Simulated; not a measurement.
# The stack of 2H-VTe2 under 1T-HfS2, upper layer turned by 180° between two gates, part 3 of 4

How does the stack of 2H-VTe2 under 1T-HfS2, upper layer turned by 180° take up charge from its gate?

Plane-wave DFT, PBEsol-D3(BJ), built-in PAW (the session's first sound run).

So far. Step 5 (Gated layer, added electrons -0.5×10¹³ per cm²): Against the uncharged case this takes -0.18 V.

### Step 6. Gated layer, added electrons 2×10¹³ per cm²

Input file input.yaml:

```yaml
crystal:
  lattice:
    - [3.5109049601, 0.0, 0.0]
    - [-1.7554524801, 3.0405328857, 0.0]
    - [0.0, 0.0, 49.3960485744]
  atoms:
    - { symbol: Te, position: [0.3333333333, 0.6666666667, 0.4048906861], spin: -0.04 }
    - { symbol: V, position: [0.0, 0.0, 0.4403279918], spin: 0.81 }
    - { symbol: Te, position: [0.3333333333, 0.6666666667, 0.4752764309], spin: -0.03 }
    - { symbol: S, position: [0.6666666667, 0.3333333333, 0.5350490261] }
    - { symbol: Hf, position: [0.3333333333, 0.6666666667, 0.5652570571] }
    - { symbol: S, position: [0.0, 0.0, 0.5951093139] }
  periodic: [true, true, false]
  symmetry: { detect: true }
magnetization:
  spin_polarized: true
total_charge: -0.02135
kpoints:
  mp_grid: { grid: [36, 36, 1] }
  band_path:
    path: [[0, 0, 0], [0.5, 0, 0], [0.33333333, 0.33333333, 0], [0, 0, 0]]
    npoints: 16
hamiltonian:
  xc: pbesol
  dispersion: d3bj
scf:
  occupations: { method: fermi_dirac, width: 0.05 }
  convergence: { dr2_threshold: 1.0e-10 }
output:
  forces: true
  eigenvalues: true
  write_potential: true
  write_density: true
  volumetric_format: npy
external_charges:
  - { charge: 0, barrier: 10, axis: 3, height: 32.896, sigma: 0.25 }
  - { charge: 0.010675, axis: 3, height: 34.396, sigma: 0.5 }
  - { charge: 0, barrier: 10, axis: 3, height: 16.5, sigma: 0.25 }
  - { charge: 0.010675, axis: 3, height: 15.0, sigma: 0.5 }
```

The run is started by

```sh
dft run input.yaml --threads 4 --pin off --max-ram 12288MiB --backend cpu --events-out ev --progress --plain --runs-dir out
```

Numbers of over 12 decimals in the logs are rounded to 6 here.

Output:

```text
[...]
Crystal: 6 atoms, lattice volume = 527.304 Å³
Basis set: ecut = 420 eV, 10239 PW (Γ), exchange–correlation on 48×48×720 points (8 copies of the dense FFT grid, shifted against one another)
Bands: 51, of which v1, the nominal top of the filled ones, is band 42 counted from 1 (41 counted from 0)
Symmetry: 6 space group operations
[...]
k-point 0 ↑: bands = [... 38 lower, -5.2642, -4.9056, -4.9056, -4.5095, -3.2957, -3.2957, -2.6963, -1.3097, ... 5 higher]
  k-point 1 ↑: bands = [... 38 lower, -5.2945, -4.9172, -4.9048, -4.5103, -3.2846, -3.2595, -2.6777, -1.3733, ... 5 higher]
  k-point 2 ↑: bands = [... 38 lower, -5.3778, -4.9515, -4.9052, -4.5142, -3.2735, -3.1587, -2.6190, -1.5640, ... 5 higher]
  k-point 126 ↓: bands = [... 38 lower, -7.4210, -6.9016, -5.3915, -3.6549, -2.8363, -2.4996, -2.3601, -2.0173, ... 5 higher]
[key lines of the parts left out:]
SCF converged after 15 iterations
Magnetization: 0.9276 μB (41.9745 up, 41.0469 down)
Free energy (F): -34063.765437 eV
Fermi energy:    -4.460027 eV
```

It took 7.6 min on 4 threads of Arm Neoverse V1, shared host; peak memory 4.2 GiB.

Deep bands are left out, so band numbers here count from the lowest band kept and differ from the log's. Electronic bands along the path, in eV, zero at the Fermi level; # counts the bands kept:

| point | up #11 | up #12 | up #13 | up #14 | down #11 | down #12 | down #13 | down #14 |
| --- | --- | --- | --- | --- | --- | --- | --- | --- |
| Γ | -0.45 | -0.45 | -0.05 | 1.16 | -0.04 | -0.04 | 0.70 | 1.17 |
| halfway | -0.88 | -0.85 | -0.47 | 0.52 | -0.83 | -0.42 | 0.28 | 0.54 |
| M | -1.11 | -0.69 | -0.35 | -0.05 | -0.95 | -0.25 | -0.04 | -0.03 |
| halfway | -2.13 | -1.10 | -0.13 | 0.81 | -2.02 | -0.93 | 0.55 | 0.96 |
| K | -2.56 | -1.13 | 0.04 | 0.64 | -2.44 | -0.93 | 0.81 | 1.62 |
| halfway | -1.33 | -0.64 | -0.37 | 1.06 | -1.04 | -0.56 | 0.40 | 1.32 |
| Γ | -0.45 | -0.45 | -0.05 | 1.16 | -0.04 | -0.04 | 0.70 | 1.17 |

Against the uncharged case this takes +0.71 V.

### Step 7. Gated layer, added electrons -2×10¹³ per cm²

Changes to input.yaml since step 6:

```diff
@@ -16,3 +16,3 @@
   spin_polarized: true
-total_charge: -0.02135
+total_charge: 0.02135
 kpoints:
@@ -36,4 +36,4 @@
   - { charge: 0, barrier: 10, axis: 3, height: 32.896, sigma: 0.25 }
-  - { charge: 0.010675, axis: 3, height: 34.396, sigma: 0.5 }
+  - { charge: -0.010675, axis: 3, height: 34.396, sigma: 0.5 }
   - { charge: 0, barrier: 10, axis: 3, height: 16.5, sigma: 0.25 }
-  - { charge: 0.010675, axis: 3, height: 15.0, sigma: 0.5 }
+  - { charge: -0.010675, axis: 3, height: 15.0, sigma: 0.5 }
```

Output:

```text
[...]
Crystal: 6 atoms, lattice volume = 527.304 Å³
Basis set: ecut = 420 eV, 10239 PW (Γ), exchange–correlation on 48×48×720 points (8 copies of the dense FFT grid, shifted against one another)
Bands: 51, of which v1, the nominal top of the filled ones, is band 41 counted from 1 (40 counted from 0)
Symmetry: 6 space group operations
[...]
k-point 0 ↑: bands = [... 37 lower, -6.6494, -6.6494, -6.3157, -6.3157, -5.9098, -4.6911, -4.6911, -4.0768, ... 6 higher]
  k-point 1 ↑: bands = [... 37 lower, -6.7236, -6.6799, -6.3273, -6.3130, -5.9109, -4.6797, -4.6548, -4.0579, ... 6 higher]
  k-point 2 ↑: bands = [... 37 lower, -6.8615, -6.7636, -6.3615, -6.3083, -5.9155, -4.6677, -4.5536, -3.9988, ... 6 higher]
  k-point 126 ↓: bands = [... 37 lower, -8.8240, -8.7992, -8.2892, -6.7847, -5.0672, -4.2523, -3.9000, -3.7561, ... 6 higher]
[key lines of the parts left out:]
SCF converged after 15 iterations
Magnetization: 0.9200 μB (41.9493 up, 41.0293 down)
Free energy (F): -34063.544639 eV
Fermi energy:    -5.884547 eV
```

Wall time 7.6 min (4 threads); peak memory 4.2 GiB; 30 min of CPU time.

Deep bands are left out, so band numbers here count from the lowest band kept and differ from the log's. Electronic bands along the path, in eV, zero at the Fermi level; # counts the bands kept:

| point | up #11 | up #12 | up #13 | up #14 | down #11 | down #12 | down #13 | down #14 |
| --- | --- | --- | --- | --- | --- | --- | --- | --- |
| Γ | -0.43 | -0.43 | -0.03 | 1.19 | -0.03 | -0.03 | 0.73 | 1.20 |
| halfway | -0.84 | -0.83 | -0.46 | 0.55 | -0.79 | -0.40 | 0.30 | 0.58 |
| M | -1.07 | -0.67 | -0.33 | -0.01 | -0.91 | -0.23 | -0.02 | 0.00 |
| halfway | -2.10 | -1.06 | -0.11 | 0.83 | -2.00 | -0.89 | 0.57 | 1.00 |
| K | -2.52 | -1.09 | 0.06 | 0.65 | -2.40 | -0.90 | 0.82 | 1.63 |
| halfway | -1.30 | -0.60 | -0.35 | 1.09 | -1.02 | -0.52 | 0.41 | 1.35 |
| Γ | -0.43 | -0.43 | -0.03 | 1.19 | -0.03 | -0.03 | 0.73 | 1.20 |

Against the uncharged case this takes -0.71 V.

### Step 8. Gated layer, added electrons 6×10¹³ per cm²

Changes to input.yaml since step 7:

```diff
@@ -16,3 +16,3 @@
   spin_polarized: true
-total_charge: 0.02135
+total_charge: -0.06405
 kpoints:
@@ -31,2 +31,3 @@
   eigenvalues: true
+  dos: { projected: true, e_range: [-3, 3], de: 0.01 }
   write_potential: true
@@ -34,6 +35,7 @@
   volumetric_format: npy
+  elf: true
 external_charges:
   - { charge: 0, barrier: 10, axis: 3, height: 32.896, sigma: 0.25 }
-  - { charge: -0.010675, axis: 3, height: 34.396, sigma: 0.5 }
+  - { charge: 0.032025, axis: 3, height: 34.396, sigma: 0.5 }
   - { charge: 0, barrier: 10, axis: 3, height: 16.5, sigma: 0.25 }
-  - { charge: -0.010675, axis: 3, height: 15.0, sigma: 0.5 }
+  - { charge: 0.032025, axis: 3, height: 15.0, sigma: 0.5 }
```

Output:

```text
[...]
Crystal: 6 atoms, lattice volume = 527.304 Å³
Basis set: ecut = 420 eV, 10239 PW (Γ), exchange–correlation on 48×48×720 points (8 copies of the dense FFT grid, shifted against one another)
Bands: 51, of which v1, the nominal top of the filled ones, is band 42 counted from 1 (41 counted from 0)
Symmetry: 6 space group operations
[...]
k-point 0 ↑: bands = [... 38 lower, -3.8886, -3.5125, -3.5125, -3.1246, -1.9094, -1.9094, -1.3269, 0.0715, ... 5 higher]
  k-point 1 ↑: bands = [... 38 lower, -3.9188, -3.5242, -3.5135, -3.1251, -1.8986, -1.8734, -1.3085, 0.0035, ... 5 higher]
  k-point 2 ↑: bands = [... 38 lower, -4.0017, -3.5586, -3.5185, -3.1282, -1.8885, -1.7729, -1.2505, -0.1899, ... 5 higher]
  k-point 126 ↓: bands = [... 38 lower, -6.0301, -5.5299, -4.0152, -2.2619, -1.4408, -1.1167, -0.9744, -0.6265, ... 5 higher]
[key lines of the parts left out:]
SCF converged after 15 iterations
Magnetization: 0.9312 μB (41.9976 up, 41.0664 down)
Free energy (F): -34063.930102 eV
Fermi energy:    -3.051040 eV
```

The job ended after 7.8 min (4 threads; peak memory 4.2 GiB).

Running mean over a fixed 2.6 Å (it still follows the layers) of the planar mean; beyond a gate it holds the 10 eV model barrier. Electron's electrostatic potential energy less the Fermi level against z:

| z (Å) | electron's electrostatic potential energy less the Fermi level (eV) |
| --- | --- |
| 4 | 13.0 |
| 5 | 13.0 |
| 6 | 13.0 |
| 7 | 13.0 |
| 8 | 13.0 |
| 9 | 13.0 |
| 10 | 13.0 |
| 11 | 13.0 |
| 12 | 13.0 |
| 13 | 13.0 |
| 14 | 13.0 |
| 15 | 13.1 |
| 16 | 10.5 |
| 17 | 7.11 |
| 18 | 3.42 |
| 19 | 1.20 |
| 20 | -2.02 |
| 21 | -4.30 |
| 22 | -5.17 |
| 23 | -3.59 |
| 24 | -0.334 |
| 25 | 0.101 |
| 26 | -2.12 |
| 27 | -7.44 |
| 28 | -8.67 |
| 29 | -6.67 |
| 30 | -1.13 |
| 31 | 3.12 |
| 32 | 5.88 |
| 33 | 9.25 |
| 34 | 12.5 |
| 35 | 13.2 |
| 36 | 13.1 |
| 37 | 13.1 |
| 38 | 13.1 |
| 39 | 13.1 |
| 40 | 13.1 |
| 41 | 13.1 |
| 42 | 13.1 |
| 43 | 13.1 |
| 44 | 13.1 |
| 45 | 13.1 |

Against the uncharged case this takes +2.12 V.

### Step 9. Gated layer, added electrons -6×10¹³ per cm²

Changes to input.yaml since step 8:

```diff
@@ -16,3 +16,3 @@
   spin_polarized: true
-total_charge: -0.06405
+total_charge: 0.06405
 kpoints:
@@ -38,4 +38,4 @@
   - { charge: 0, barrier: 10, axis: 3, height: 32.896, sigma: 0.25 }
-  - { charge: 0.032025, axis: 3, height: 34.396, sigma: 0.5 }
+  - { charge: -0.032025, axis: 3, height: 34.396, sigma: 0.5 }
   - { charge: 0, barrier: 10, axis: 3, height: 16.5, sigma: 0.25 }
-  - { charge: 0.032025, axis: 3, height: 15.0, sigma: 0.5 }
+  - { charge: -0.032025, axis: 3, height: 15.0, sigma: 0.5 }
```

Output:

```text
[...]
Crystal: 6 atoms, lattice volume = 527.304 Å³
Basis set: ecut = 420 eV, 10239 PW (Γ), exchange–correlation on 48×48×720 points (8 copies of the dense FFT grid, shifted against one another)
Bands: 51, of which v1, the nominal top of the filled ones, is band 41 counted from 1 (40 counted from 0)
Symmetry: 6 space group operations
[...]
k-point 0 ↑: bands = [... 37 lower, -8.0382, -8.0382, -7.7469, -7.7469, -7.3281, -6.0889, -6.0889, -5.4618, ... 6 higher]
  k-point 1 ↑: bands = [... 37 lower, -8.1124, -8.0689, -7.7585, -7.7420, -7.3293, -6.0773, -6.0525, -5.4428, ... 6 higher]
  k-point 2 ↑: bands = [... 37 lower, -8.2485, -8.1530, -7.7926, -7.7316, -7.3346, -6.0645, -5.9510, -5.3833, ... 6 higher]
  k-point 126 ↓: bands = [... 37 lower, -10.2355, -10.1616, -9.6935, -8.1982, -6.5028, -5.6933, -5.3208, -5.1571, ... 6 higher]
[key lines of the parts left out:]
SCF converged after 16 iterations
Magnetization: 0.9080 μB (41.9220 up, 41.0140 down)
Free energy (F): -34063.266983 eV
Fermi energy:    -7.328765 eV
```

It took 8.3 min on 4 threads; peak memory 4.1 GiB.

Against the uncharged case this takes -2.16 V.

### Step 10. The series together

This step: plane-wave DFT, PBEsol-D3(BJ), built-in PAW; charging by gates.

The potential behind each gate is read from every run and counted from the uncharged case.

Voltage on the gate against the layer's Fermi level, from the uncharged case, mean of the two gates. The gate voltage by added electrons:

| added electrons (10¹³ per cm²) | gate voltage (V) |
| --- | --- |
| -6.00 | -2.16 |
| -2.00 | -0.714 |
| -0.50 | -0.178 |
| 0.00 | 0 |
| 0.50 | 0.178 |
| 2.00 | 0.710 |
| 6.00 | 2.12 |

Charge step over voltage step between neighbouring densities. Total capacitance against added electrons:

| added electrons (10¹³ per cm²) | total capacitance (µF/cm²) |
| --- | --- |
| -4.00 | 4.44 |
| -1.25 | 4.48 |
| -0.25 | 4.50 |
| 0.25 | 4.50 |
| 1.25 | 4.52 |
| 4.00 | 4.55 |

Total moment against added electrons:

| added electrons (1e13 /cm²) | total moment (μB) |
| --- | --- |
| -6.00 | 0.908 |
| -2.00 | 0.920 |
| -0.50 | 0.923 |
| 0.00 | 0.924 |
| 0.50 | 0.925 |
| 2.00 | 0.928 |
| 6.00 | 0.931 |

By hand: 10¹³ electrons per cm² are 0.001 e/Å², which by Gauss's law end a field of 0.181 V/Å. At 6×10¹³ holes per cm², shared by two gates, the field towards a gate is 0.543 V/Å, which over the 5 Å from the outer atoms would drop 2.71 V; the run needs 2.16 V.

### Step 11. Varying the input

This step: plane-wave DFT, PBEsol-D3(BJ), built-in PAW, but for the change named below.

A run with a changed input: it repeats the earlier run at 0.5 × 10¹³ added electrons per cm² with hamiltonian.dispersion from d3bj to d3bjatm and kpoints.mp_grid.grid from [36, 36, 1] to [24, 24, 1].

input.yaml, the sections that differ from step 9:

```yaml
total_charge: -0.005338
kpoints:
  mp_grid: { grid: [24, 24, 1] }
  band_path:
    path: [[0, 0, 0], [0.5, 0, 0], [0.33333333, 0.33333333, 0], [0, 0, 0]]
    npoints: 16
hamiltonian:
  xc: pbesol
  dispersion: d3bjatm
output:
  forces: true
  eigenvalues: true
  write_potential: true
  write_density: true
  volumetric_format: npy
external_charges:
  - { charge: 0, barrier: 10, axis: 3, height: 32.896, sigma: 0.25 }
  - { charge: 0.002669, axis: 3, height: 34.396, sigma: 0.5 }
  - { charge: 0, barrier: 10, axis: 3, height: 16.5, sigma: 0.25 }
  - { charge: 0.002669, axis: 3, height: 15.0, sigma: 0.5 }
# crystal, magnetization, scf: as in step 9
```

Output:

```text
[...]
Crystal: 6 atoms, lattice volume = 527.304 Å³
Basis set: ecut = 420 eV, 10239 PW (Γ), exchange–correlation on 48×48×720 points (8 copies of the dense FFT grid, shifted against one another)
Bands: 51, of which v1, the nominal top of the filled ones, is band 42 counted from 1 (41 counted from 0)
Symmetry: 6 space group operations
[...]
k-points: 61 of 576 (time reversal used)
[...]
Starting moments: Σ|m| = 0.88 μB on 3 of 6 sites
[...]
SCF iter   1: F=—  HF=-34064.280850 eV  |F-HF|=—  |Δ(HF+E_count)|=         —  Δρ=1.19e-2 (↑1.19e-2 ↓1.04e-2)  dr2=3.87e0  dr2_m=6.28e-2  M=0.512 μB ∫|m|=0.587 μB  β_m=0.30  ethr=3.10e-3  ⟨swp⟩=17.5  Hψ=45045  notcnv=0  defer=44
[...]
SCF iter  15: F=-34063.600282 eV  HF=-34063.600282 eV  |F-HF|=8.00e-11  |Δ(HF+E_count)|=   2.54e-9  Δρ=4.34e-8 (↑4.34e-8 ↓2.73e-8)  dr2=4.75e-11  dr2_m=1.66e-12  M=0.922 μB ∫|m|=1.145 μB  ethr=1.00e-12  ⟨swp⟩=25.8  Hψ=49745  notcnv=0
SCF 1 converged in 15 iterations: F = -34063.600282 eV  dr2 = 4.75e-11
[...]
SCF converged after 15 iterations
Magnetization: 0.9221 μB (41.9637 up, 41.0416 down)
Absolute magnetization: 1.1486 μB (∫|ρ↑−ρ↓|, with the PAW one-centre terms)
[...]
Per-site moments (μB) at R_I (Å): [(-0.036022, 1.104772), (0.846896, 1.098287), (-0.027007, 1.098287), (0.000673156, 1.038268), (0.00135397, 1.033987), (0.00049985, 1.033987)]
Free energy (F): -34063.600282 eV
[...]
Internal energy: -34063.584986 eV  (E = F + TS)
E sigma→0 (E₀):  -34063.592634 eV
Entropy (-TS):   -0.015296 eV (-2.549 meV/atom)
Fermi energy:    -4.992123 eV
[...]
--- Forces (eV/Å), atoms and charges each counted from 1 ---
  atom   1  Te     0.00000000    -0.00000000     0.00210541
  atom   2  V     -0.00000000     0.00000000    -0.01427999
  atom   3  Te     0.00000000    -0.00000000     0.00172613
  atom   4  S      0.00000000    -0.00000000     0.01837286
  atom   5  Hf    -0.00000000     0.00000000    -0.00588862
  atom   6  S     -0.00000000     0.00000000     0.00923516
  external charge   1     0.00000000     0.00000000     0.00360787
  external charge   2     0.00000000     0.00000000    -0.00006033
  external charge   3     0.00000000     0.00000000    -0.01487827
  external charge   4     0.00000000     0.00000000     0.00006019
  max |Σ_I F_I| component, the external charges' with the atoms': 4.21e-7 eV/Å
--- Band table (eV; the first three rows and the last of 122) ---
  k-point 0 ↑: bands = [... 38 lower, -5.7839, -5.4305, -5.4305, -5.0310, -3.8194, -3.8194, -3.2141, -1.8326, ... 5 higher]
  k-point 1 ↑: bands = [... 38 lower, -5.8504, -5.4565, -5.4280, -5.0333, -3.8001, -3.7398, -3.1710, -1.9720, ... 5 higher]
  k-point 2 ↑: bands = [... 38 lower, -6.0160, -5.5315, -5.4331, -5.0480, -3.8171, -3.5342, -3.0449, -2.3529, ... 5 higher]
  k-point 60 ↓: bands = [... 38 lower, -7.9464, -7.4196, -5.9111, -4.1823, -3.3651, -3.0222, -2.8838, -2.5438, ... 5 higher]
```

It took 4 min on 4 threads; peak memory 2.5 GiB; 16 min of CPU time.

| quantity | this run | earlier run | difference |
| --- | --- | --- | --- |
| total moment (μB) | 0.9221 | 0.9252 | -0.0031 |
| potential beyond the upper barrier and gate, less the barrier, from the Fermi level (eV) | 5.129 | 5.131 | -0.0016 |

Nothing in the table moves by 0.01 in its unit.

The change did no harm here.

(Continued in part 4 of 4.)

[Logs are printed without paths, hosts, clocks, repeated set-up lines and the standing remarks that a program may print on its own settings, such as how far it seeks lower states.]

[Hosts, paths, dates, database ids (printed as entryN), source tags and the programs' standing remarks are cut or masked in the printed files.]

[Maps of the electrostatic potential energy from the program leave out the sawtooth potential of an applied field or a dipole correction, so their vacuum need not be flat; planar profiles and work functions include it.]
